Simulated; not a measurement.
# Simulated STM of H-type MoOSe, 2 layers, 3R stacking, part 2 of 3

What would an STM show on H-type MoOSe, 2 layers, 3R stacking at several biases?

Plane-wave DFT, PBE-D3(BJ), built-in PAW (the session's first sound run).

So far. Step 2 (Relaxing the slab): The lattice constant a goes from 3.074 to 3.047 Å.

### 3. Images and spectra

This step: plane-wave DFT, PBE-D3(BJ), built-in PAW; Tersoff-Hamann images.

In the Tersoff-Hamann model the current follows the density of the states between the Fermi level and the bias, at the tip's place. That density is a faint tail, so the mesh is dense, empty bands are added and converged tightly, and narrow windows give the spectrum.

The cell differs from the one that the last finished run ended in (c 48.832 → 25.575 Å).

Contents of input.yaml:

```yaml
crystal:
  lattice:
    - [3.0469956668, 0.0, 0.0]
    - [-1.5234978334, 2.6387756526, 0.0]
    - [0.0, 0.0, 25.5752850337]
  atoms:
    - { symbol: Se, position: [0.3333333333, 0.6666666667, 0.3323521122] }
    - { symbol: Mo, position: [0.0, 0.0, 0.4015773462] }
    - { symbol: O, position: [0.3333333333, 0.6666666667, 0.4454202917] }
    - { symbol: Se, position: [0.6666666667, 0.3333333333, 0.5549422027] }
    - { symbol: Mo, position: [0.3333333333, 0.6666666667, 0.6242740928] }
    - { symbol: O, position: [0.6666666667, 0.3333333333, 0.6676478878] }
kpoints:
  mp_grid: { grid: [24, 24, 1] }
hamiltonian:
  xc: pbe
  dispersion: d3bj
scf:
  occupations: { method: fermi_dirac, width: 0.05 }
  convergence: { dr2_threshold: 1.0e-09 }
  n_extra_bands: 13
efield:
  axis: 3
  dipole_correction: true
  ramp_position: 0.97
  ramp_width: 0.06
output:
  band_densities:
    - { e_range: [-1.2, 0] }
    - { e_range: [-2.0, 0] }
    - { e_range: [-2.8, 0] }
    - { e_range: [0, 1.2] }
    - { e_range: [0, 2.0] }
    - { e_range: [0, 2.8] }
    - { e_range: [-3.0, -2.8] }
    - { e_range: [-2.8, -2.6] }
    - { e_range: [-2.6, -2.4] }
    - { e_range: [-2.4, -2.2] }
    - { e_range: [-2.2, -2.0] }
    - { e_range: [-2.0, -1.8] }
    - { e_range: [-1.8, -1.6] }
    - { e_range: [-1.6, -1.4] }
    - { e_range: [-1.4, -1.2] }
    - { e_range: [-1.2, -1.0] }
    - { e_range: [-1.0, -0.8] }
    - { e_range: [-0.8, -0.6] }
    - { e_range: [-0.6, -0.4] }
    - { e_range: [-0.4, -0.2] }
    - { e_range: [-0.2, 0.0] }
    - { e_range: [0.0, 0.2] }
    - { e_range: [0.2, 0.4] }
    - { e_range: [0.4, 0.6] }
    - { e_range: [0.6, 0.8] }
    - { e_range: [0.8, 1.0] }
    - { e_range: [1.0, 1.2] }
    - { e_range: [1.2, 1.4] }
    - { e_range: [1.4, 1.6] }
    - { e_range: [1.6, 1.8] }
    - { e_range: [1.8, 2.0] }
    - { e_range: [2.0, 2.2] }
    - { e_range: [2.2, 2.4] }
    - { e_range: [2.4, 2.6] }
    - { e_range: [2.6, 2.8] }
    - { e_range: [2.8, 3.0] }
  band_residual_tolerance: 0.0001
  dos: { projected: true, e_range: [-5, 4] }
  write_potential: true
  write_density: true
  volumetric_format: npy
```

Started as:

```bash
dft run input.yaml --threads 2 --pin off --max-ram 3072MiB --backend cpu --events-out ev --progress --plain --runs-dir out
```

Numbers of over 12 decimals in the logs are rounded to 6 here.

Output:

```text
[...]
Crystal: 6 atoms, lattice volume = 205.634 Å³
Basis set: ecut = 420 eV, 3997 PW (Γ)
Bands: 49, of which v1, the nominal top of the filled ones, is band 36 counted from 1 (35 counted from 0)
Symmetry: 6 space group operations
[...]
k-points: 61 of 576 (time reversal used)
[...]
SCF iter   1: F=—  HF=-21988.713008 eV  |F-HF|=—  |Δ(HF+E_count)|=         —  Δρ=6.86e-3  dr2=3.23e-1  ethr=1.77e-3  p=-0.072 e·Å  D=-6.30e-2 V/Å  ΔV_dip=1.61 eV  dr2_dipole=1.02e-1  V_vac-E_F(+/−)=5.72/4.10 eV  ⟨swp⟩=9.3  Hψ=14377  notcnv=0  defer=67
efield: sawtooth ramp at fractional position 0.9700 (set: `efield.ramp_position`, or a place that a band, a saddle search or an elastic batch's reference lends), width 0.0600; the density the first Hamiltonian is built on has a dipole p = -0.072 e·Å; the dipole correction subtracts the counter field D = -6.30e-2 V/Å, which shifts the + side's vacuum level by +1.61 eV against the − side's; the planar-averaged density in the ramp window peaks in size at 5.9e-5 e/Å³
[...]
SCF iter   2: F=—  HF=-21988.706032 eV  |F-HF|=—  |Δ(HF+E_count)|=   6.98e-3  Δρ=9.37e-3  dr2=1.94e0  ethr=4.48e-4  p=-0.160 e·Å  D=-1.41e-1 V/Å  ΔV_dip=3.61 eV  dr2_dipole=7.98e-1  V_vac-E_F(+/−)=6.83/3.22 eV  ⟨swp⟩=2.7  Hψ=4359  notcnv=0  defer=270  recentre
[...]
SCF iter  14: F=-21988.639133 eV  HF=-21988.639133 eV  |F-HF|=7.28e-12  |Δ(HF+E_count)|=   1.87e-8  Δρ=2.30e-7  dr2=2.32e-10  ethr=1.39e-12  p=-0.144 e·Å  D=-1.27e-1 V/Å  ΔV_dip=3.24 eV  dr2_dipole=3.15e-11  V_vac-E_F(+/−)=6.46/3.22 eV  ⟨swp⟩=18.0  Hψ=12266  notcnv=0
SCF 1 converged in 14 iterations: F = -21988.639133 eV  dr2 = 2.32e-10
[...]
NSCF: frozen V_eff on 5 k-points
efield: sawtooth ramp at fractional position 0.9700 (kept from the solve that this one continues, or follows in the run), width 0.0600; the density the first Hamiltonian is built on has a dipole p = -0.144 e·Å; the dipole correction subtracts the counter field D = -1.27e-1 V/Å, which shifts the + side's vacuum level by +3.24 eV against the − side's; the planar-averaged density in the ramp window peaks in size at 1.6e-5 e/Å³
[...]
SCF converged after 14 iterations
Free energy (F): -21988.639133 eV
[...]
Internal energy: -21988.630272 eV  (E = F + TS)
E sigma→0 (E₀):  -21988.634703 eV
Entropy (-TS):   -0.008861 eV (-1.477 meV/atom)
Fermi energy:    3.364826 eV
Dipole field:    D = -0.126583 V/Å  (p = -0.143849 e·Å, saw-weighted, corrected)
Work function:   Φ+ = 6.4573 eV   Φ− = 3.2199 eV
Levels:          The Fermi level and band energies are counted from a zero that moves with the ramp; work functions are not
[...]
--- Band table (eV; the first three rows and the last of 61) ---
  k-point 0: bands = [... 32 lower, 1.8074, 1.8074, 2.4644, 3.4960, 4.4384, 4.4384, 5.4327, 5.4327, ... 9 higher]
  k-point 1: bands = [... 32 lower, 1.7422, 1.7823, 2.4323, 3.4627, 4.4365, 4.4575, 5.2786, 5.4226, ... 9 higher]
  k-point 2: bands = [... 32 lower, 1.5553, 1.7154, 2.3269, 3.3609, 4.4218, 4.4980, 4.9529, 5.4076, ... 9 higher]
  k-point 60: bands = [... 32 lower, -0.4878, 0.4684, 1.3113, 2.3307, 3.3236, 4.3390, 4.6943, 5.4676, ... 9 higher]
--- Band densities, each state counted as filled ---
  window                                       electrons  max residual (eV)  cut levels
  e_range: [-1.2, 0]                            2.069444             6.6e-6           0
  e_range: [-2, 0]                              3.649306             6.6e-6           0
  e_range: [-2.8, 0]                            6.454861             6.6e-6           0
  e_range: [0, 1.2]                             3.996528             4.8e-5           0
  e_range: [0, 2]                               7.815972             4.8e-5           0
  e_range: [0, 2.8]                            12.822917             4.8e-5           0
  e_range: [-3, -2.8]                           1.663194             3.2e-6           0
  e_range: [-2.8, -2.6]                         0.885417             4.1e-6           0
  e_range: [-2.6, -2.4]                         0.215278             3.8e-6           0
  e_range: [-2.4, -2.2]                         0.270833             3.3e-6           0
  e_range: [-2.2, -2]                           1.434028             4.3e-6           0
  e_range: [-2, -1.8]                           1.000000             3.8e-6           0
  e_range: [-1.8, -1.6]                         0.364583             4.2e-6           0
  e_range: [-1.6, -1.4]                         0.090278             4.2e-6           0
  e_range: [-1.4, -1.2]                         0.125000             3.1e-6           0
  e_range: [-1.2, -1]                           0.975694             3.9e-6           0
  e_range: [-1, -0.8]                           0.711806             4.1e-6           0
  e_range: [-0.8, -0.6]                         0.083333             2.3e-6           0
  e_range: [-0.6, -0.4]                         0.104167             2.8e-6           0
  e_range: [-0.4, -0.2]                         0.062500             3.8e-6           0
  e_range: [-0.2, 0]                            0.131944             6.6e-6           0
  e_range: [0, 0.2]                             0.274306             2.8e-5           0
  e_range: [0.2, 0.4]                           1.208333             4.8e-5           0
  e_range: [0.4, 0.6]                           0.302083             4.4e-5           0
  e_range: [0.6, 0.8]                           0.062500             1.2e-5           0
  e_range: [0.8, 1]                             0.881944             4.5e-5           0
  e_range: [1, 1.2]                             1.267361             3.9e-5           0
  e_range: [1.2, 1.4]                           1.423611             3.4e-5           0
  e_range: [1.4, 1.6]                           0.593750             3.3e-5           0
  e_range: [1.6, 1.8]                           0.562500             2.6e-5           0
  e_range: [1.8, 2]                             1.239583             3.4e-5           0
  e_range: [2, 2.2]                             1.822917             3.3e-5           0
  e_range: [2.2, 2.4]                           0.979167             3.2e-5           0
  e_range: [2.4, 2.6]                           1.489583             3.4e-5           0
  e_range: [2.6, 2.8]                           0.715278             2.7e-5           0
  e_range: [2.8, 3]                             0.489583             2.6e-5           0
```

Elapsed: 15 s, on 2 threads of AMD EPYC 9R45, shared host; peak memory 0.96 GiB.

This step gave:

- energy at zero smearing: -21988.6347 eV
- work function, upper face: 6.457 eV
- work function, lower face: 3.220 eV
- dipole along the normal: -0.1438 e·Å
- decay constant at -1.2 V: 1.421 Å⁻¹
- decay constant at -2 V: 1.427 Å⁻¹
- decay constant at -2.8 V: 1.450 Å⁻¹
- decay constant at +1.2 V: 1.288 Å⁻¹
- decay constant at +2 V: 1.298 Å⁻¹
- step between the vacuum levels: 3.237 eV

Tip height over the top atom over a1 and a2. Constant current at the density 1.065e-06 e/Å^3, sample bias +1.2 V.

Ten even steps from '_' (3.475 Å) to '@' (3.531 Å):
```
______....::----====++++++++====----::....______
____......::------==========------::......______
__......::::--------------------::::......______
......::::::::--------------::::::::............
::::::::::::::------------::::::::::::::::::::::
--------::::::::::::::::::::::------------------
------------::::::::::::----------------====----
====--------::::::::::--------========++++++====
++====------::::::::------====++++++++++++++++++
++++==------::::::------==++++++**************++
++++==------::::------==++++****############****
++++==------::------==++++**####%%%%%%%%%%####**
++++==----::::----==++++**##%%%%%%@@@@%%%%%%##**
++==----::::::----==++**##%%%%@@@@@@@@@@%%%%##**
++==----::::----==++++**##%%@@@@@@@@@@@@%%##**++
==----::::::----==++**##%%%%@@@@@@@@@@%%%%##**++
----::::::::----==++**##%%@@@@@@@@@@@@%%##**++==
--::......::----==++**##%%@@@@@@@@@@%%##**++==--
::........::----++++**##%%%%@@@@%%%%##**++++----
..........::--==++++**##%%%%%%%%%%##**++++==--::
________..::--==++++**####%%%%####**++++==--::..
________..::----==++****######****++==----::..__
________..::----==++++********++++==----::..____
________..::----==++++++++++++++==----::..______
```
Columns: a1 from 0 to 0.958; rows upwards: a2 from 0 to 0.958.

Tip height over the top atom over a1 and a2. Constant current at the density 2.492e-06 e/Å^3, sample bias +2 V.

Ten even steps from '_' (3.45 Å) to '@' (3.58 Å):
```
______....::::--------====--------::::....______
____........::::::::------::::::::........______
................::::::::::::....................
................................................
::::..........____________..........::::::::::::
::::::......______________......::::::----------
----::....________________....::------========--
----::::..______________..::::----====++++++====
==--::::..____________..::::--==++++++****++++++
==----::..__________..::----==++******##******++
++==--::..________..::--==++++**############**++
++==--::..______..::--==++****##%%%%%%%%%%##****
++--::::........::::--++**####%%@@@@@@@@%%####**
==--::..........::--==++**##%%@@@@@@@@@@%%##**++
==--::........::--==++**##%%@@@@@@@@@@@@%%##**++
----::......::----++**##%%@@@@@@@@@@@@@@%%##**++
--::........::--==++**##%%@@@@@@@@@@@@%%##**++==
::::......::::--==++**##%%@@@@@@@@@@%%##**++==--
::........::--==++**####%%@@@@@@@@%%####**++==--
..........::--==++****##%%%%%%%%%%##****++==--::
..____....::--==++++**############**++++==--::..
______....::--====++******##******++====--::....
______....::----==++++++****++++++==----::....__
______....::::----====++++++====----::::....____
```
Columns: a1 from 0 to 0.958; rows upwards: a2 from 0 to 0.958.

Tip height over the top atom over a1 and a2. Constant current at the density 3.294e-06 e/Å^3, sample bias -2.8 V.

Values in Å, 12 rows by 16 columns, each cell a mean:
```
3.47 3.47 3.47 3.47 3.48 3.48 3.48 3.48 3.48 3.48 3.48 3.48 3.47 3.47 3.47 3.47
3.48 3.47 3.46 3.46 3.45 3.44 3.44 3.44 3.44 3.45 3.45 3.46 3.47 3.48 3.48 3.48
3.48 3.47 3.45 3.44 3.42 3.41 3.41 3.41 3.42 3.44 3.46 3.47 3.49 3.49 3.50 3.49
3.49 3.47 3.45 3.42 3.40 3.39 3.40 3.41 3.43 3.45 3.48 3.50 3.51 3.52 3.52 3.51
3.50 3.47 3.44 3.42 3.40 3.40 3.41 3.43 3.46 3.49 3.52 3.53 3.54 3.54 3.54 3.52
3.50 3.47 3.44 3.42 3.41 3.42 3.44 3.47 3.50 3.53 3.55 3.56 3.57 3.56 3.55 3.53
3.50 3.47 3.45 3.44 3.44 3.45 3.48 3.51 3.54 3.56 3.58 3.58 3.58 3.57 3.55 3.53
3.50 3.47 3.46 3.45 3.47 3.49 3.52 3.54 3.56 3.58 3.59 3.59 3.58 3.57 3.55 3.53
3.49 3.47 3.47 3.47 3.49 3.51 3.54 3.56 3.58 3.58 3.59 3.59 3.57 3.56 3.53 3.51
3.48 3.47 3.48 3.48 3.50 3.52 3.54 3.56 3.57 3.57 3.57 3.57 3.55 3.54 3.52 3.50
3.47 3.47 3.48 3.49 3.51 3.52 3.53 3.54 3.55 3.55 3.55 3.54 3.52 3.51 3.50 3.48
3.47 3.47 3.48 3.49 3.50 3.50 3.51 3.52 3.52 3.52 3.51 3.50 3.49 3.49 3.48 3.47
```
Columns: a1 from 0 to 0.958; rows upwards: a2 from 0 to 0.958.

Tip height over the top atom over a1 and a2. Constant current at the density 2.996e-06 e/Å^3, sample bias -2 V.

Ten even steps from '0' (3.40 Å) to '9' (3.58 Å):
```
444444444444444444444444
444444443333333444444444
444433332222223333444444
444333222111222333444555
544332211111122334455555
544322100000122344555555
544321000000123445566665
543221000001223456666666
543211000011234566777766
543211000112345677787776
543211001123456788888876
543221112234567888988876
543222222345678899998876
543322233456788999998876
544333344567889999998876
544333445678899999998876
544334456678899999988766
544444556778999999987765
544445566788899998887665
444445566778888888776655
444455566778888887766555
444455566677777776665554
444455556666666666555544
444445555555555555554444
```
Columns: a1 from 0 to 0.958; rows upwards: a2 from 0 to 0.958.

Density over a1 and a2. Constant height 3.5 Å over the top atom, sample bias +2 V.

Ten even steps from '0' (2.18 × 1e-6 e/Å³) to '9' (3.11 × 1e-6 e/Å³):
```
000011122333333221110000
000011112222222111100000
000111111111111111100000
111111111111111111111111
111110000000000111111111
211110000000001111222222
221110000000011122333333
322110000000112233444443
332110000001123344555544
432110000011234455666554
432110000112345567777655
432110001123456778887765
432110011234567888888765
432110112345678899988765
321111112345788999988754
321111123456789999987654
211111123457889999887543
211111234567889998876543
110011234567888888765432
100011234567788877654321
000011234556777765543211
000011234455666554432110
000011233445555443321100
000011223344444332211000
```
Columns: a1 from 0 to 0.958; rows upwards: a2 from 0 to 0.958.

Local density of states 4 A over the top atom against energy, zero at the Fermi level; values in e/(Å³ eV):

```csv
energy (eV),mean over the cell,over O (atom 6),over Mo (atom 5)
-2.90,3.5e-7,6.1e-7,1.8e-7
-2.70,1.7e-7,2.9e-7,1.0e-7
-2.50,3.4e-8,3.9e-8,3.3e-8
-2.30,2.1e-8,2.9e-8,1.7e-8
-2.10,3.3e-8,5.1e-8,2.3e-8
-1.90,2.8e-8,4.2e-8,1.8e-8
-1.70,4.9e-9,5.4e-9,4.7e-9
-1.50,4.4e-9,4.8e-9,4.2e-9
-1.30,6.5e-8,8.1e-8,4.5e-8
-1.10,4.7e-7,6.1e-7,3.0e-7
-0.90,3.9e-7,5.6e-7,2.2e-7
-0.70,1.7e-7,2.1e-7,1.4e-7
-0.50,4.5e-7,5.3e-7,4.0e-7
-0.30,5.4e-7,6.0e-7,5.0e-7
-0.10,1.4e-6,1.5e-6,1.4e-6
0.10,1.4e-6,1.4e-6,1.3e-6
0.30,5.5e-9,7.2e-9,4.5e-9
0.50,2.2e-9,2.4e-9,2.1e-9
0.70,1.8e-9,1.9e-9,1.8e-9
0.90,9.4e-9,1.2e-8,9.5e-9
1.10,9.0e-8,8.2e-8,1.2e-7
1.30,8.9e-7,1.2e-6,7.3e-7
1.50,1.3e-7,2.1e-7,1.3e-7
1.70,3.1e-7,3.5e-7,2.8e-7
1.90,5.8e-7,6.4e-7,5.3e-7
2.10,4.7e-6,4.9e-6,4.6e-6
2.30,8.0e-6,8.3e-6,7.9e-6
2.50,2.0e-5,2.1e-5,2.0e-5
2.70,9.3e-6,9.7e-6,9.0e-6
2.90,5.5e-6,6.1e-6,5.3e-6
```

States from 0 to 2 eV. Table of planar mean of the window's density by height over the top atom:

| height over the top atom (Å) | planar mean of the window's density (e/Å³) |
| --- | --- |
| 1.50 | 5.3e-4 |
| 1.75 | 2.6e-4 |
| 2.00 | 1.3e-4 |
| 2.25 | 6.7e-5 |
| 2.50 | 3.4e-5 |
| 2.75 | 1.8e-5 |
| 3.00 | 9.2e-6 |
| 3.25 | 4.8e-6 |
| 3.50 | 2.5e-6 |
| 3.75 | 1.3e-6 |
| 4.00 | 6.8e-7 |
| 4.25 | 3.5e-7 |
| 4.50 | 1.9e-7 |
| 4.75 | 9.8e-8 |
| 5.00 | 5.2e-8 |
| 5.25 | 2.7e-8 |
| 5.50 | 1.5e-8 |
| 5.75 | 7.9e-9 |
| 6.00 | 4.4e-9 |
| 6.25 | 2.7e-9 |
| 6.50 | 2.1e-9 |
| 6.75 | 2.1e-9 |
| 7.00 | 2.9e-9 |

Projected DOS per atom over height of the atomic layer and energy from the Fermi level. Layers: Se Mo O Se Mo O from below.

Ten even steps from '_' (0.00 states/eV) to '@' (3.36 states/eV), each cell a mean:
```
______::==..
______..--..
______::++..
::++..__--..
::++..::@@..
__::....::__
..==....**__
::##..______
..==________
..==________
____________
________::__
______..**::
____________
..**::::--__
______....__
..::__**::--
::::__..____
::..__..____
**::--..__..
______....==
::__....==%%
```
Columns: height of the atomic layer (Å) from 8.5 to 17.1 (not evenly spaced); rows upwards: energy from the Fermi level (eV) from -4.97 to 3.92.

Band density in the ca plane at fractional y = 0.667, with atoms of Se and O and Mo within 0.2 Å of it.

Ten steps, logarithmic in the rise over the least value, from '0' (0.00 Å⁻³) to '9' (0.31 Å⁻³), each cell a mean:
```
00000000000000000001320000001344445665334321
00000000000000000001330000001344445665334321
00000000000000000001220000001234445786444310
00000000000000000001112222101123456898654210
00000000000000000000015565200123479998875210
00000000000000000000015665200113479998975210
00000000000000000001112232100123457898664210
00000000000000000001220000001234445787443210
```
Columns run along c (16.0 Å, from fractional 0.11 to 0.74 of the cell), rows up along a (3.0 Å). Atoms in or near the plane, at fractional coordinates: Se at (0.33, 0.33), O at (0.45, 0.33), Mo at (0.62, 0.33).

Band density in the ca plane at fractional y = 0.667, with atoms of Se and O and Mo within 0.2 Å of it.

Values in Å⁻³, 5 rows by 16 columns, each cell a mean:
```
0.00 0.00 0.00 0.00 0.00 0.00 0.01 0.06 0.01 0.00 0.01 0.07 0.07 0.05 0.02 0.01
0.00 0.00 0.00 0.00 0.00 0.01 0.01 0.03 0.01 0.00 0.01 0.06 0.08 0.12 0.02 0.00
0.00 0.00 0.00 0.00 0.00 0.01 0.01 0.01 0.10 0.05 0.00 0.03 0.19 0.30 0.06 0.00
0.00 0.00 0.00 0.00 0.00 0.00 0.00 0.01 0.18 0.08 0.00 0.02 0.25 0.31 0.08 0.00
0.00 0.00 0.00 0.00 0.00 0.01 0.01 0.02 0.02 0.01 0.01 0.05 0.10 0.20 0.03 0.00
```
Columns run along c (16.0 Å, from fractional 0.11 to 0.74 of the cell), rows up along a (3.0 Å). Atoms in or near the plane, at fractional coordinates: Se at (0.33, 0.33), O at (0.45, 0.33), Mo at (0.62, 0.33).

(Part 2 of 3 ends here.)

[Logs are printed without paths, hosts, clocks, repeated set-up lines and the standing remarks that a program may print on its own settings, such as how far it seeks lower states.]

[Hosts, paths, dates, database ids (printed as entryN), source tags and the programs' standing remarks are cut or masked in the printed files.]
